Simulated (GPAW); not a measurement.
# Bi chain with a Pt atom bridging one bond: current against bias, fitted and tested on a withheld row

System: Bi chain with a Pt atom bridging one bond, 8 Bi and 1 Pt in the cell. Cell as run: a = 9.000, b = 9.000, c = 23.400 Å, angles 90.0, 90.0, 90.0°, 9 atoms. From the study “The basis that the transmission of a Bi chain with a Pt atom bridging one bond needs”.

Method: GPAW LCAO, PAW setups; Landauer transmission from Green's functions with principal layers (ASE), zero bias; GPAW LCAO, PAW setups; Landauer transmission from Green's functions with principal layers (ASE), zero bias (GPAW 26.7.0). Settings shared by all rows: DZP basis, PBE, grid spacing 0.2 Å, smearing width 0.1 eV, energies (-3, 3, 0.075) eV, broadening 0.0001 eV, 1×1×3 SCF mesh, 19 k-points along the leads, period 5.8 Å, temperature 300 K. The geometry was built from estimated bond lengths and not relaxed, so the numbers describe this model structure. The run had no spin polarisation, so a magnetic state, which chains and small molecules with open shells often have, wasn't tested. Spin-orbit coupling is left out, which matters for the heavy atoms here. The currents use the zero-bias T(E) throughout, which holds only while the bias is small against the distance to the nearest feature.

Current through one cell, from the zero-bias transmission. not self-consistent under bias; the bias window is split evenly.

Results; the value marked ? is withheld:

| bias (V) | current (μA) |
| --- | --- |
| 0.1 | 17.0 |
| 0.2 | 34.0 |
| 0.5 | ? |
| 1 | 165.6 |
| 1.5 | 239.4 |
| 2 | 307.5 |

What current should the row at bias = 0.5 V hold? Fit a suitable law to the other rows.

**Law.** With a transmission fixed at zero bias and a window split evenly, the current is odd in the bias: the first term is the conductance and the next ones follow the change of the transmission across the window. In symbols, I = c1 V + c3 V³ + c5 V⁵, with current in μA.

**Fit.** Least squares on 5 rows gives c1 = 171.156, c3 = -6.1056 and c5 = 0.43821.

| bias (V) | computed | fit | computed − fit |
| --- | --- | --- | --- |
| 0.1 | 17.0 | 17.11 | -0.11 |
| 0.2 | 34.0 | 34.18 | -0.18 |
| 1 | 165.6 | 165.49 | 0.11 |
| 1.5 | 239.4 | 239.46 | -0.06 |
| 2 | 307.5 | 307.49 | 0.01 |

In this fit the linear term is a conductance of 2.21 G₀ (G₀ = 77.48 μS).

**Prediction.** At bias = 0.5 V the law predicts 84.83 μA. The computed value is 84.6 μA, 0.23 below the prediction (0.3 % of it). The row lies between fitted rows, so this is an interpolation. The miss is 2.1 times the rms residual of the fit, 0.11.

Cost of the run (GPAW, transmission, PBE, LCAO, Bi8Pt, 9 atoms, k-mesh 1×1×3, basis dzp, transverse mesh 1×1): 29 s of wall time on 1 thread of Arm Neoverse V1, shared host.

[Hosts, paths, dates, database ids (printed as entryN), source tags and the programs' standing remarks are cut or masked in the printed files.]
